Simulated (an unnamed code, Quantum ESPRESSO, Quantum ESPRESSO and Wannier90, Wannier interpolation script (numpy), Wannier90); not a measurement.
**Spin Hall response of 1T HfTe2 monolayer**

Aim: the intrinsic spin Hall conductivity of 1T HfTe2 monolayer and its change with filling.

Method: PBE, plane waves, spinors with spin–orbit coupling; Wannier interpolation, in Quantum ESPRESSO and Wannier90.

## Step 1: Starting point

The cell holds 3 atoms: 1 Hf and 2 Te. Cell: a = 4.294 Å, b = 4.294 Å, c = 16.610 Å, α = 90.0°, β = 90.0°, γ = 120.0°. own sheet built from covalent radii, 13 A of vacuum; start for a relaxation. Vacuum lies along c.

 

## Step 2: Coarse relaxation

The built sheet is only a guess, so atoms and in-plane cell are relaxed first, cheaply: no spin–orbit coupling and a coarse mesh. The height of the cell is held.

input.yaml reads:

```yaml
crystal:
  lattice:
    - [4.29436, 0.0, 0.0]
    - [-2.14718, 3.719025, 0.0]
    - [0.0, 0.0, 16.61]
  atoms:
    - { symbol: Hf, position: [0.0, 0.0, 0.5] }
    - { symbol: Te, position: [0.33333333, 0.66666667, 0.60873186] }
    - { symbol: Te, position: [0.66666667, 0.33333333, 0.39126814] }
kpoints:
  mp_grid: { grid: [5, 5, 1] }
scf:
  occupations: { method: fermi_dirac, width: 0.05 }
  max_iter: 100
  lower_state_search: "off"
hamiltonian:
  xc: pbe
  pseudopotentials: { kind: paw, paw: { folder: soft_1 } }
relax:
  adjacent_minimum: "off"
  f_tol: 0.05
  max_steps: 40
  cell: { fix: [c, alpha, beta] }
```

On the command line:

```console
$ dft run input.yaml --threads 4 --pin off --max-ram 10240MiB --backend cpu --events-out ev --progress --plain --runs-dir out
```

Numbers of over 12 decimals in the logs are rounded to 6 here.

Log:

```text
Engine: dft, aarch64-unknown-linux-gnu
Pseudopotentials: kind: paw
Pseudopotential: Hf, paw, valence charge 26, recommended cutoff 420 eV (normal), soft_1/Hf.paw
Pseudopotential: Te, paw, valence charge 16, recommended cutoff 420 eV (normal), soft_1/Te.paw
Functional definition: PBE
  parameter kappa = 0.804
  parameter beta = 0.066725
  exchange = pbe_x(kappa = kappa, mu = beta*pi^2/3)
[...]
F+E_penalty+E_count = -29684.73023060 eV   max|allowed force component| = 7.164e-3 eV/Å   (the final SCF, on the basis selected at the relaxed cell)
  cell:  # Å, volume = 225.8757 Å³
    - [3.962640, 0.0, 0]
    - [-1.981320, 3.431747, 0]
    - [0, 0, 16.61]
  atoms:
    - { symbol: Hf, position: [0, 0, 0.500000] }
    - { symbol: Te, position: [0.333333, 0.666667, 0.607346] }
    - { symbol: Te, position: [0.666667, 0.333333, 0.392654] }
[key lines of the parts left out:]
SCF converged after 8 iterations
Free energy (F): -29684.730231 eV
Fermi energy:    1.512244 eV
P = ⅓ Tr σ = -0.0312 GPa (-0.312 kbar)
```

Run time: 4.7 s. Hardware: 4 threads of Arm Neoverse V2, shared host; peak memory 0.52 GiB; 15 s of CPU time.

Step by step:

| step | energy less that of the first step (eV) | largest force component (eV/Å) | pressure (GPa) | volume (Å³) |
| --- | --- | --- | --- | --- |
| 1 | 0.0000 | 1.1856 | -2.97 | 265.28 |
| 2 | -0.3255 | 0.4559 | -0.15 | 252.72 |
| 3 | -0.4470 | 0.1067 | -0.32 | 237.62 |
| 4 | -0.4692 | 0.1229 | 0.22 | 219.20 |
| 5 | -0.4825 | 0.0079 | -0.03 | 225.88 |
| 6* | -0.4806 | 0.0072 | -0.03 | 225.88 |

Relaxation steps marked * repeat the geometry before them on a plane-wave basis chosen anew for their cell, so energy and pressure can jump there.

Forces are held to the 12 operations that the run works with; a distortion that breaks them can't arise in this run.

| cell as run | before | after | change |
| --- | --- | --- | --- |
| a (Å) | 4.294 | 3.963 | -7.7 % |
| b (Å) | 4.294 | 3.963 | -7.7 % |

The atoms that moved most (Å, along periodic axes as changes of fractional coordinates times the final cell, across vacuum about the mean position):

| atom | dx | dy | dz | length |
| --- | --- | --- | --- | --- |
| Te2 | 0.000 | 0.000 | -0.023 | 0.023 |
| Te3 | 0.000 | 0.000 | 0.023 | 0.023 |

The relaxed structure:

```
Hf Te
1.0
     3.96264    0.00000    0.00000
    -1.98132    3.43175    0.00000
     0.00000    0.00000   16.61000
Hf Te
1 2
Direct
  0.00000 0.00000 0.50000
  0.33333 0.66667 0.60735
  0.66667 0.33333 0.39265
```

## Step 3: Relaxation

A finer mesh and a tighter force limit finish the relaxation; a new start also renews the basis for the changed cell.

input.yaml, the sections that differ from step 2:

```yaml
crystal:
  lattice:
    - [3.9626399499, 0.0, 0.0]
    - [-1.9813199749, 3.4317468626, 0.0]
    - [0.0, 0.0, 16.61]
  atoms:
    - { symbol: Hf, position: [0.0, 0.0, 0.5] }
    - { symbol: Te, position: [0.3333333333, 0.6666666667, 0.6073462056] }
    - { symbol: Te, position: [0.6666666667, 0.3333333333, 0.3926537944] }
kpoints:
  mp_grid: { grid: [7, 7, 1] }
relax:
  adjacent_minimum: "off"
  f_tol: 0.01
  max_steps: 60
  cell: { fix: [c, alpha, beta] }
# scf, hamiltonian: as in step 2
```

Log:

```text
[...]
Crystal: 3 atoms, lattice volume = 225.876 Å³
Basis set: ecut = 420 eV, 4459 PW (Γ), exchange–correlation on 54×54×240 points (8 copies of the dense FFT grid, shifted against one another)
Bands: 35, of which v1, the nominal top of the filled ones, is band 29 counted from 1 (28 counted from 0)
Symmetry: 12 space group operations
[...]
k-points: 8 of 49
[...]
-0.000000       0.000000       0.018298
  P = ⅓ Tr σ = 0.0234 GPa (0.234 kbar)
--- Relaxed structure (3 steps of the walk, 2 accepted, 1 SCFs on fresh bases) ---
[...]
cell:  # Å, volume = 227.0725 Å³
    - [3.973124, -2.8943919169250917e-11, 0]
    - [-1.986562, 3.440827, 0]
    - [0, 0, 16.61]
  atoms:
    - { symbol: Hf, position: [0, 0, 0.500000] }
    - { symbol: Te, position: [0.333333, 0.666667, 0.606739] }
    - { symbol: Te, position: [0.666667, 0.333333, 0.393261] }
[key lines of the parts left out:]
SCF converged after 6 iterations
Free energy (F): -29684.767758 eV
Fermi energy:    1.458837 eV
```

Wall time 3.4 s (4 threads); peak memory 0.53 GiB.

Step by step:

| step | energy less that of the first step (eV) | largest force component (eV/Å) | pressure (GPa) | volume (Å³) |
| --- | --- | --- | --- | --- |
| 1 | 0.0000 | 0.0450 | 0.01 | 225.88 |
| 2 | 0.0006 | 0.1017 | 0.13 | 227.83 |
| 3 | -0.0006 | 0.0074 | 0.02 | 227.07 |
| 4* | -0.0007 | 0.0073 | 0.02 | 227.07 |

Relaxation steps marked * repeat the geometry before them on a plane-wave basis chosen anew for their cell, so energy and pressure can jump there. Relaxation step 2 was tried and not accepted.

The run keeps the 12 symmetry operations that it works with, so distortions that break them were not tested.

| cell as run | before | after | change |
| --- | --- | --- | --- |
| a (Å) | 3.963 | 3.973 | +0.3 % |
| b (Å) | 3.963 | 3.973 | +0.3 % |

The atoms that moved most (Å, along periodic axes as changes of fractional coordinates times the final cell, across vacuum about the mean position):

| atom | dx | dy | dz | length |
| --- | --- | --- | --- | --- |
| Te2 | 0.000 | 0.000 | -0.010 | 0.010 |
| Te3 | 0.000 | 0.000 | 0.010 | 0.010 |

Final coordinates:

```xyz
3
Lattice="3.9731 0.0000 0.0000 -1.9866 3.4408 0.0000 0.0000 0.0000 16.6100" Properties=species:S:1:pos:R:3
Hf    0.0000    0.0000    8.3050
Te    0.0000    2.2939   10.0779
Te    1.9866    1.1469    6.5321
```

The relaxations use PAW potentials, the runs below norm-conserving ones.

## Step 4: The state with spin–orbit coupling

A spin Hall current needs spin–orbit coupling here, so the states are spinors from the start. The run fixes the density and the energy scale for the windows of the Wannier step.

scf.in reads:

```
&control
  calculation = 'scf', prefix = 'w', outdir = './tmp', pseudo_dir = './pseudo'
/
&system
  ibrav = 0, nat = 3, ntyp = 2
  ecutwfc = 68
  occupations = 'smearing', smearing = 'fd', degauss = 0.003675
  nbnd = 59
  noncolin = .true., lspinorb = .true.
/
&electrons
  conv_thr = 1e-09, mixing_beta = 0.4, mixing_mode = 'plain', electron_maxstep = 100
/
CELL_PARAMETERS angstrom
 3.97312449 -0.00000000 0.00000000
 -1.98656225 3.44082674 -0.00000000
 0.00000000 -0.00000000 16.61000000
ATOMIC_SPECIES
 Hf 1.0 Hf.upf
 Te 1.0 Te.upf
ATOMIC_POSITIONS crystal
 Hf 0.00000000 -0.00000000 0.50000000
 Te 0.33333333 0.66666667 0.60673931
 Te 0.66666667 0.33333333 0.39326069
K_POINTS automatic
 6 6 1 0 0 0
```

On the command line:

```console
$ OMP_NUM_THREADS=1 mpirun -n 4 pw.x -nk 4 -in scf.in > scf.out
```

Log:

```text
[excerpt: banner, timings and solver notes left out]
Program PWSCF v.7.5 starts
     bravais-lattice index     =            0
     lattice parameter (alat)  =       7.5081  a.u.
     unit-cell volume          =    1532.3614 (a.u.)^3
     number of atoms/cell      =            3
     number of atomic types    =            2
     number of electrons       =        44.00
     number of Kohn-Sham states=           59
     kinetic-energy cutoff     =      68.0000  Ry
     charge density cutoff     =     272.0000  Ry
     scf convergence threshold =      1.0E-09
     mixing beta               =       0.4000
     number of iterations used =            8  plain     mixing
     Exchange-correlation= PBE
                           (   1   4   3   4   0   0   0)
     Non magnetic calculation with spin-orbit
     celldm(1)=   7.508117  celldm(2)=   0.000000  celldm(3)=   0.000000
     celldm(4)=   0.000000  celldm(5)=   0.000000  celldm(6)=   0.000000
     crystal axes: (cart. coord. in units of alat)
               a(1) = (   1.000000  -0.000000   0.000000 )
               a(2) = (  -0.500000   0.866025  -0.000000 )
               a(3) = (   0.000000  -0.000000   4.180589 )
     reciprocal axes: (cart. coord. in units 2 pi/alat)
               b(1) = (  1.000000  0.577350  0.000000 )
               b(2) = (  0.000000  1.154701  0.000000 )
               b(3) = (  0.000000  0.000000  0.239201 )
     PseudoPot. # 1 for Hf read from file:
     ./pseudo/Hf.upf
     Pseudo is Norm-conserving + core correction, Zval = 12.0
     Generated using ONCVPSP code by D. R. Hamann
     PseudoPot. # 2 for Te read from file:
     ./pseudo/Te.upf
     Pseudo is Norm-conserving + core correction, Zval = 16.0
     Generated using ONCVPSP code by D. R. Hamann
     atomic species   valence    mass     pseudopotential
     Hf               12.00     1.00000     Hf( 1.00)
     Te               16.00     1.00000     Te( 1.00)
     12 Sym. Ops., with inversion, found
   Cartesian axes
     site n.     atom                  positions (alat units)
         1        Hf     tau(   1) = (   0.0000000  -0.0000000   2.0902944  )
         2        Te     tau(   2) = (  -0.0000000   0.5773503   2.5365276  )
         3        Te     tau(   3) = (   0.5000000   0.2886751   1.6440613  )
     number of k points=     7  Fermi-Dirac smearing, width (Ry)=  0.0037
                       cart. coord. in units 2pi/alat
        k(    1) = (   0.0000000   0.0000000   0.0000000), wk =   0.0277778
[... cut ...]
    -2.5877  -2.5877  -2.2205  -2.2205  -1.6489  -1.6489  -0.8972  -0.8972
    -0.5561  -0.5561   0.1847   0.1847   2.2374   2.2374   2.7279   2.7279
     3.6829   3.6829   4.3500   4.3500   5.0874   5.0874   6.3902   6.3902
     6.8449   6.8450   6.9644
          k = 0.1667 0.4811 0.0000 ( 14517 PWs)   bands (ev):
   -61.6301 -61.6301 -36.0280 -36.0280 -36.0096 -36.0096 -35.9978 -35.9978
   -35.9934 -35.9934 -35.9107 -35.9107 -34.5482 -34.5482 -34.5470 -34.5470
   -34.5379 -34.5379 -34.5322 -34.5322 -34.5244 -34.5244 -34.5224 -34.5224
   -28.2079 -28.2079 -28.1598 -28.1598  -9.4325  -9.4325  -9.2803  -9.2803
    -3.3441  -3.3441  -2.4459  -2.4459  -1.5080  -1.5080  -1.1903  -1.1903
    -1.0944  -1.0944  -0.4767  -0.4767   2.1843   2.1843   3.2600   3.2600
     3.7014   3.7014   4.5625   4.5625   5.4636   5.4636   6.1004   6.1004
     6.7944   6.7944   7.3454
          k = 0.3333 0.5774 0.0000 ( 14508 PWs)   bands (ev):
   -61.6299 -61.6299 -36.0285 -36.0285 -36.0098 -36.0098 -35.9958 -35.9958
   -35.9936 -35.9936 -35.9128 -35.9128 -34.5475 -34.5475 -34.5473 -34.5473
   -34.5382 -34.5382 -34.5310 -34.5310 -34.5247 -34.5247 -34.5221 -34.5221
   -28.2104 -28.2104 -28.1645 -28.1645  -9.2443  -9.2443  -9.1953  -9.1953
    -3.0402  -3.0402  -2.5470  -2.5470  -2.3400  -2.3400  -1.3410  -1.3410
    -0.9487  -0.9487  -0.9244  -0.9244   2.7388   2.7388   3.1633   3.1633
     3.4332   3.4332   5.0079   5.0079   5.0109   5.0109   5.9551   5.9551
     7.5514   7.5514   7.8143
     the Fermi energy is     1.2318 ev
!    total energy              =    -532.49314124 Ry
     estimated scf accuracy    <          5.7E-10 Ry
     smearing contrib. (-TS)   =      -0.00075716 Ry
     internal energy E=F+TS    =    -532.49238408 Ry
     The total energy is F=E-TS. E is the sum of the following terms:
     one-electron contribution =   -1372.99646876 Ry
     hartree contribution      =     686.56914096 Ry
     xc contribution           =    -126.99484541 Ry
     ewald contribution        =     280.92978913 Ry
     convergence has been achieved in  11 iterations
     XML data file, charge density, pseudopotentials, collected wavefunctions
     Called by init_run:
     Called by electrons:
     Called by c_bands:
     Called by *egterg:
     Called by h_psi:
     General routines
     Parallel routines
=------------------------------------------------------------------------------=
   JOB DONE.
=------------------------------------------------------------------------------=
=------------------------------------------------------------------------------=
   JOB DONE.
=------------------------------------------------------------------------------=
```

This step gave:

| Property | Result |
| --- | --- |
| Fermi energy | 1.232 eV |

The run, held to time reversal, converged; its Fermi energy lies at 1.23 eV on this program's zero.

## Step 5: States along a path

A path that lies mostly off the mesh serves as the test of the interpolation.

bands.in reads:

```
&control
  calculation = 'bands', prefix = 'w', outdir = './tmp', pseudo_dir = './pseudo', verbosity = 'low'
/
&system
  ibrav = 0, nat = 3, ntyp = 2
  ecutwfc = 68
  occupations = 'smearing', smearing = 'fd', degauss = 0.003675
  nbnd = 59
  noncolin = .true., lspinorb = .true.
/
&electrons
  conv_thr = 1e-09, mixing_beta = 0.4, mixing_mode = 'plain', electron_maxstep = 100, diago_full_acc = .true.
/
CELL_PARAMETERS angstrom
 3.97312449 -0.00000000 0.00000000
 -1.98656225 3.44082674 -0.00000000
 0.00000000 -0.00000000 16.61000000
ATOMIC_SPECIES
 Hf 1.0 Hf.upf
 Te 1.0 Te.upf
ATOMIC_POSITIONS crystal
 Hf 0.00000000 -0.00000000 0.50000000
 Te 0.33333333 0.66666667 0.60673931
 Te 0.66666667 0.33333333 0.39326069
K_POINTS crystal_b
4
 0.00000000 0.00000000 0.00000000 10
 0.50000000 0.00000000 0.00000000 10
 0.33333333 0.33333333 -0.00000000 10
 0.00000000 0.00000000 0.00000000 10
```

On the command line:

```console
$ OMP_NUM_THREADS=1 mpirun -n 4 pw.x -nk 4 -in bands.in > bands.out
```

Log:

```text
[excerpt: banner, timings and solver notes left out]
[banner, memory and clock lines left out]
     bravais-lattice index     =            0
     lattice parameter (alat)  =       7.5081  a.u.
     unit-cell volume          =    1532.3614 (a.u.)^3
     number of atoms/cell      =            3
     number of atomic types    =            2
     number of electrons       =        44.00
     number of Kohn-Sham states=           59
     kinetic-energy cutoff     =      68.0000  Ry
     charge density cutoff     =     272.0000  Ry
     Exchange-correlation= PBE
[...]
-35.9940 -35.9940 -35.8949 -35.8949 -34.5506 -34.5506 -34.5462 -34.5462
   -34.5387 -34.5387 -34.5382 -34.5382 -34.5261 -34.5261 -34.5227 -34.5227
   -28.1629 -28.1629 -28.1470 -28.1470 -10.7114 -10.7114  -9.7267  -9.7267
    -3.2625  -3.2625  -0.9768  -0.9768  -0.7260  -0.7260  -0.3717  -0.3717
     1.2604   1.2604   1.8854   1.8854   2.0172   2.0172   2.1587   2.1587
     2.3710   2.3710   4.9384   4.9384   5.1702   5.1702   5.4775   5.4775
     5.6657   5.6657   5.9476
     XML data file, pseudopotentials, collected wavefunctions
```

## Step 6: States on the Wannier mesh

This interface needs every point of a uniform mesh, without symmetry, and many empty states for the outer window.

nscf.in reads:

```
&control
  calculation = 'nscf', prefix = 'w', outdir = './tmp', pseudo_dir = './pseudo', verbosity = 'low'
/
&system
  ibrav = 0, nat = 3, ntyp = 2
  ecutwfc = 68
  occupations = 'smearing', smearing = 'fd', degauss = 0.003675
  nbnd = 122
  noncolin = .true., lspinorb = .true.
  nosym = .true., noinv = .true.
/
&electrons
  conv_thr = 1e-09, mixing_beta = 0.4, mixing_mode = 'plain', electron_maxstep = 100, diago_full_acc = .true.
/
CELL_PARAMETERS angstrom
 3.97312449 -0.00000000 0.00000000
 -1.98656225 3.44082674 -0.00000000
 0.00000000 -0.00000000 16.61000000
ATOMIC_SPECIES
 Hf 1.0 Hf.upf
 Te 1.0 Te.upf
ATOMIC_POSITIONS crystal
 Hf 0.00000000 -0.00000000 0.50000000
 Te 0.33333333 0.66666667 0.60673931
 Te 0.66666667 0.33333333 0.39326069
K_POINTS crystal
16
 0.0000000000 0.0000000000 0.0000000000 0.06250000
 0.0000000000 0.2500000000 0.0000000000 0.06250000
 0.0000000000 0.5000000000 0.0000000000 0.06250000
 ... (the rest of the uniform mesh)
```

On the command line:

```console
$ OMP_NUM_THREADS=1 mpirun -n 4 pw.x -nk 4 -in nscf.in > nscf.out
```

Log:

```text
[excerpt: banner, timings and solver notes left out]
[banner, memory and clock lines left out]
     bravais-lattice index     =            0
     lattice parameter (alat)  =       7.5081  a.u.
     unit-cell volume          =    1532.3614 (a.u.)^3
     number of atoms/cell      =            3
     number of atomic types    =            2
     number of electrons       =        44.00
     number of Kohn-Sham states=          122
     kinetic-energy cutoff     =      68.0000  Ry
     charge density cutoff     =     272.0000  Ry
[...]
12.6449  12.6449  13.3379  13.3379  14.4957  14.4957  15.0015  15.0015
    15.1195  15.1195  15.3716  15.3716  15.3988  15.3988  16.1018  16.1018
    16.2026  16.2026  16.3306  16.3306  16.9680  16.9680  17.4536  17.4536
    17.7168  17.7168  17.8829  17.8829  18.0327  18.0327  18.5190  18.5190
    19.2947  19.2947
     the Fermi energy is     1.2430 ev
     (compare with:     1.2318 eV, computed in scf)
     XML data file, pseudopotentials, collected wavefunctions
```

## Step 7: The interface to Wannier90

Overlaps between neighbouring points give spreads and the position operator; the spin matrices serve the spin current.

pw2wan.in reads:

```
&inputpp
  outdir = './tmp', prefix = 'w', seedname = 'w'
  write_mmn = .true., write_amn = .true., write_spn = .true., spn_formatted = .true.
/
```

On the command line:

```console
$ OMP_NUM_THREADS=1 mpirun -n 4 pw2wannier90.x -in pw2wan.in > pw2wannier90.out
```

Log:

```text
[excerpt: banner, timings and solver notes left out]
[banner, memory and clock lines left out]
     Reading nscf_save data
     ./tmp/w.save/
     IMPORTANT: XC functional enforced from input :
     Exchange-correlation= PBE
                           (   1   4   3   4   0   0   0)
     Any further DFT definition will be discarded
     Please, verify this is what you really want
     Reading collected, re-writing distributed wavefunctions
      Spin CASE ( non-collinear )
  Wannier mode is: standalone
  -----------------
  *** Reading nnkp
  -----------------
[...]
0.000000   -0.000000    2.090294  2  1  1    1.000000
[... cut ...]
  *** Compute  A projections
  Number of local k points =       16
  AMN calculated
  ---------------
  *** Compute  M
  ---------------
  Number of local k points =       16
  MMN calculated
  ------------------
  *** Compute  Spin
  ------------------
  Number of local k points =       16
  SPIN calculated
  *** Orbital terms are not computed
  *** SHC terms are not computed
  ----------------
  *** Write bands
  ----------------
  *** Plot info is not printed
  *** Parity info is not printed
  ------------
  *** Stop pp
  ------------
     Internal routines:
     Internal routines:
```

(Continued in part 2 of 3.)

[Logs and program files are shortened in this print: banners, set-up blocks, solver, clock and traceback lines can be left out without a mark of their own.]

[Logs are printed without paths, hosts, clocks, repeated set-up lines and the standing remarks that a program may print on its own settings, such as how far it seeks lower states.]

[Hosts, paths, dates, database ids (printed as entryN), source tags and the programs' standing remarks are cut or masked in the printed files.]

[Where a cell is said to come from a database of computed structures, the database is the Materials Project.]

[Lattice constants of own cells that a recipe calls measured were typed without a cited source.]
